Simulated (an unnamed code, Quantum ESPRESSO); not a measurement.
# Complex bands of LiBr, rock salt type, lattice constant set to 5.73 Å, part 2 of 2

How good a tunnel barrier is LiBr, rock salt type, lattice constant set to 5.73 Å?

Quantum ESPRESSO 7.5; plane-wave DFT, PBE, PseudoDojo norm-conserving pseudopotentials; cross-check by the unnamed code with PAW datasets.

So far. Step 2 (Self-consistent run): The run needed 8 iterations to bring the estimated error under 1e-09 Ry.

The structure was built from a prototype and need not be the compound's stable phase.

### 6. The same in the unnamed code

As a check, the same structure is run in the unnamed code.

Level of this step: plane-wave DFT, PBE, unnamed-code PAW (unnamed code).

File input.yaml:

```yaml
crystal:
  lattice:
    - [4.0517218562, 0.0, 0.0]
    - [0.0, 4.0517218562, 0.0]
    - [0.0, 0.0, 5.73]
  atoms:
    - { symbol: Li, position: [0.0, 0.0, 0.0] }
    - { symbol: Br, position: [0.5, 0.5, 0.0] }
    - { symbol: Li, position: [0.5, 0.5, 0.5] }
    - { symbol: Br, position: [0.0, 0.0, 0.5] }
kpoints:
  mp_grid: { grid: [6, 6, 6] }
hamiltonian:
  xc: pbe
scf:
  occupations: { method: fixed }
  convergence: { dr2_threshold: 1.0e-09 }
output:
  transmission:
    leads: [[0, 0]]
    kpoints: [[0, 0], [0.5, 0], [0.5, 0.5], [0.25, 0]]
    e_range: [-2.07, 6.9]
    de: 0.23
```

Started as:

```bash
$ dft run input.yaml --threads 2 --pin off --max-ram 4096MiB --backend cpu --events-out ev --progress --plain --runs-dir out
```

It took 89 s on 2 threads of Arm Neoverse N1, shared host; peak memory 0.41 GiB.

Numbers from this step:

- free energy: -5981.8351 eV
- gap by band count: 4.457 eV
- symmetry operations: 32
- slowest decay at the grid energy nearest mid-gap: 0.3509 Å⁻¹
- peak of the smallest κ at the zone centre: 0.3540 Å⁻¹
- peak of the smallest κ at (1/2, 0): 0.4044 Å⁻¹
- peak of the smallest κ at (1/2, 1/2): 0.5487 Å⁻¹
- peak of the smallest κ at (1/4, 0): 0.4542 Å⁻¹
- valence top, on the run's zero: 1.057 eV

K across = (0, 0) in the cell's reciprocal vectors; values within 0.0025 1/Å of each other count once, columns are sorted by size at each energy, a dash where no further value was kept. Im kz of the slowest decaying states against energy, zero at the highest filled level of the SCF mesh:

```
energy (eV)  decay 1 (Å⁻¹)  decay 2 (Å⁻¹)  decay 3 (Å⁻¹)
      -2.07          0.753           1.43              -
      -1.84          0.683           1.41              -
      -1.38          0.501           1.38              -
      -1.15          0.362           1.36              -
      -0.92           1.35           1.49              -
      -0.46           1.32           1.45              -
      -0.23           1.30           1.43              -
       0.00         0.0228         0.0403           1.28
       0.46          0.235          0.419           1.25
       0.69          0.276          0.492           1.24
       0.92          0.305          0.547           1.22
       1.38          0.340          0.625           1.19
       1.61          0.349          0.655           1.18
       1.84          0.353          0.680           1.16
       2.30          0.351          0.719           1.13
       2.53          0.344          0.735           1.11
       2.99          0.320          0.761           1.08
       3.22          0.302          0.771           1.04
       3.45          0.279          0.781          0.921
       3.91          0.215          0.791          0.797
       4.14          0.167          0.735          0.805
       4.37         0.0891           0.68          0.813
       4.83          0.568          0.823          0.832
       5.06          0.508          0.784          0.846
       5.29          0.443          0.743          0.873
       5.75          0.277          0.652          0.885
       5.98          0.132          0.602          0.868
       6.21          0.546          0.849           1.27
       6.67          0.413          0.809           1.27
       6.90         0.0925          0.326          0.788
```

K across = (0, 0) in the cell's reciprocal vectors. Table of Re kz of states that move upwards by energy, zero at the highest filled level of the SCF mesh:

```
energy (eV)  channel 1 (Å⁻¹)  channel 2 (Å⁻¹)  channel 3 (Å⁻¹)
      -2.07            0.277                -                -
      -1.84            0.376                -                -
      -1.38            0.534                -                -
      -1.15           -0.491                -                -
      -0.92           -0.421           0.0292           0.0292
      -0.46           -0.522           -0.522           -0.274
      -0.23           -0.342           -0.342           -0.186
       0.00                -                -                -
       0.46                -                -                -
       0.69                -                -                -
       0.92                -                -                -
       1.38                -                -                -
       1.61                -                -                -
       1.84                -                -                -
       2.30                -                -                -
       2.53                -                -                -
       2.99                -                -                -
       3.22                -                -                -
       3.45                -                -                -
       3.91                -                -                -
       4.14                -                -                -
       4.37                -                -                -
       4.83            0.192                -                -
       5.06            0.248                -                -
       5.29            0.297                -                -
       5.75            0.383                -                -
       5.98            0.424                -                -
       6.21            0.208            0.467                -
       6.67           -0.496            0.462                -
       6.90                -                -                -
```

K across = (1/2, 0) in the cell's reciprocal vectors; values within 0.0025 1/Å of each other count once, columns are sorted by size at each energy, a dash where no further value was kept. Im kz of the slowest decaying states against energy, zero at the highest filled level of the SCF mesh:

```
energy (eV)  decay 1 (Å⁻¹)  decay 2 (Å⁻¹)  decay 3 (Å⁻¹)
      -2.07           1.17           1.44              -
      -1.84           1.13           1.43              -
      -1.61          0.108           1.09           1.41
      -1.38          0.102           1.04           1.40
      -1.15          0.988           1.39              -
      -0.92          0.921           1.38              -
      -0.69          0.834           1.37              -
      -0.46          0.698           1.36              -
      -0.23           1.35              -              -
       0.00          0.175          0.654           1.33
       0.46          0.286          0.813           1.31
       0.69          0.319          0.845           1.30
       0.92          0.344          0.866           1.28
       1.15          0.363          0.879           1.27
       1.38          0.378          0.886           1.26
       1.61          0.389          0.890           1.24
       1.84          0.397          0.891           1.23
       2.07          0.402          0.889           1.22
       2.30          0.404          0.885           1.20
       2.53          0.404          0.879           1.19
       2.76          0.402          0.872           1.17
       2.99          0.398          0.863           1.16
       3.22          0.391          0.853           1.14
       3.45          0.382          0.841           1.13
       3.68          0.371          0.828           1.12
       3.91          0.357          0.814           1.10
       4.14          0.339          0.799           1.09
       4.37          0.319          0.782           1.07
       4.83          0.262          0.746           1.05
       5.06          0.222          0.725           1.03
       5.29          0.166          0.704           1.02
       5.52         0.0589          0.680           1.01
       5.75          0.655           1.00              -
       5.98          0.628          0.996              -
       6.21          0.599          0.994           1.49
       6.44          0.567          0.998           1.45
       6.67          0.532           1.02           1.38
       6.90          0.118          0.493           1.07
```

K across = (1/2, 1/2) in the cell's reciprocal vectors; values within 0.0025 1/Å of each other count once, columns are sorted by size at each energy, a dash where no further value was kept. Im kz of the slowest decaying states against energy, zero at the highest filled level of the SCF mesh:

```
energy (eV)  decay 1 (Å⁻¹)  decay 2 (Å⁻¹)  decay 3 (Å⁻¹)
      -2.07           1.38              -              -
      -1.84           1.35              -              -
      -1.38          0.989              -              -
      -1.15          0.792              -              -
      -0.92         0.0188          0.117              -
      -0.46          0.314          0.774              -
      -0.23          0.370          0.804              -
       0.00          0.411          0.817              -
       0.46          0.469          0.819              -
       0.69          0.490          0.813              -
       0.92          0.506          0.805              -
       1.38          0.530          0.782              -
       1.61          0.537          0.768              -
       1.84          0.543          0.753              -
       2.30          0.548          0.718              -
       2.53          0.549          0.699              -
       2.99          0.545          0.658              -
       3.22          0.540          0.635           1.49
       3.45          0.535          0.611           1.47
       3.91          0.519          0.559           1.43
       4.14          0.510          0.530           1.40
       4.37          0.498           1.38              -
       4.83          0.427          0.472           1.33
       5.06          0.386          0.456           1.31
       5.29          0.339          0.438           1.29
       5.75          0.214          0.395           1.24
       5.98          0.102          0.369           1.21
       6.21          0.339           1.18              -
       6.67          0.263           1.13              -
       6.90          0.211           1.10           1.49
```

K across = (1/4, 0) in the cell's reciprocal vectors; values within 0.0025 1/Å of each other count once, columns are sorted by size at each energy, a dash where no further value was kept. Table of Im kz of the slowest decaying states by energy, zero at the highest filled level of the SCF mesh:

```
energy (eV)  decay 1 (Å⁻¹)  decay 2 (Å⁻¹)  decay 3 (Å⁻¹)
      -2.07          0.863           1.44              -
      -1.61          0.105          0.733           1.41
      -1.15          0.546           1.39           1.45
      -0.69          0.123           1.37           1.40
      -0.46          0.108           1.35           1.37
       0.00         0.0807          0.145           1.32
       0.46          0.300          0.512           1.26
       0.92          0.372          0.677           1.19
       1.38          0.414          0.805           1.09
       1.84          0.439          0.954           1.22
       2.30          0.452          0.949           1.19
       2.53          0.454          0.943           1.17
       2.99          0.452          0.929           1.14
       3.45          0.441          0.909           1.11
       3.91          0.419          0.885           1.08
       4.37          0.386          0.857          0.987
       4.83          0.336          0.806          0.825
       5.29          0.246          0.667          0.788
       5.52          0.134          0.598          0.769
       5.98          0.304          0.442          0.725
       6.44          0.187          0.349          0.677
       6.90          0.132          0.363          0.622
```

### 7. The arithmetic

T falls as exp(−2κd). With κ = 0.352 1/Å, 10 Å of barrier pass exp(−2 × 0.352 × 10) = 8.7e-4 of that channel, interfaces aside.

### 8. What came out

```yaml
gap_on_the_scf_mesh: 4.46 eV
smallest_kappa_at_mid_gap_among_the_four_k_points_at_the_zone_centre: 0.352 Å⁻¹
peak_of_the_smallest_kappa_in_the_stop_band_at_the_zone_centre: 0.355 Å⁻¹
peak_of_the_smallest_kappa_in_the_stop_band_at_1_over_2_0: 0.405 Å⁻¹
peak_of_the_smallest_kappa_in_the_stop_band_at_1_over_2_1_over_2: 0.549 Å⁻¹
peak_of_the_smallest_kappa_in_the_stop_band_at_1_over_4_0: 0.455 Å⁻¹
energy_of_the_peak_at_the_zone_centre_over_the_highest_filled_level: 2.07 eV
peak_at_the_zone_centre_by_dft: 0.354 Å⁻¹
```

With a gap of 4.46 eV on the mesh, the smallest κ at mid-gap among the four k points, at the zone centre is 0.352 Å⁻¹ (PBE, PseudoDojo norm-conserving). For a barrier with the Fermi level at mid-gap the slowest state found, at the zone centre, loses a factor of ten in probability every 3.3 Å or so. Stop bands away from the zone centre are mostly wider than the gap, so their peaks can lie above the conduction bottom. At the zone centre pwcond's peak is 0.355 and the unnamed code's 0.354 1/Å, 0 % apart. The cell is the a/√2 one, turned by 45°, with two primitive cells, so X along [001] folds onto kz = 0. A semilocal gap is too small, often by a third to a half and by more in narrow-gap crystals, so real barriers decay faster. Spin-orbit coupling is left out; depending on the atoms that carry the levels of interest, it can split and shift them by tens to hundreds of meV.

[Logs are printed without paths, hosts, clocks, repeated set-up lines and the standing remarks that a program may print on its own settings, such as how far it seeks lower states.]

[Hosts, paths, dates, database ids (printed as entryN), source tags and the programs' standing remarks are cut or masked in the printed files.]

[Maps of the electrostatic potential energy from the unnamed code leave out the sawtooth potential of an applied field or a dipole correction, so their vacuum need not be flat; planar profiles and work functions include it.]
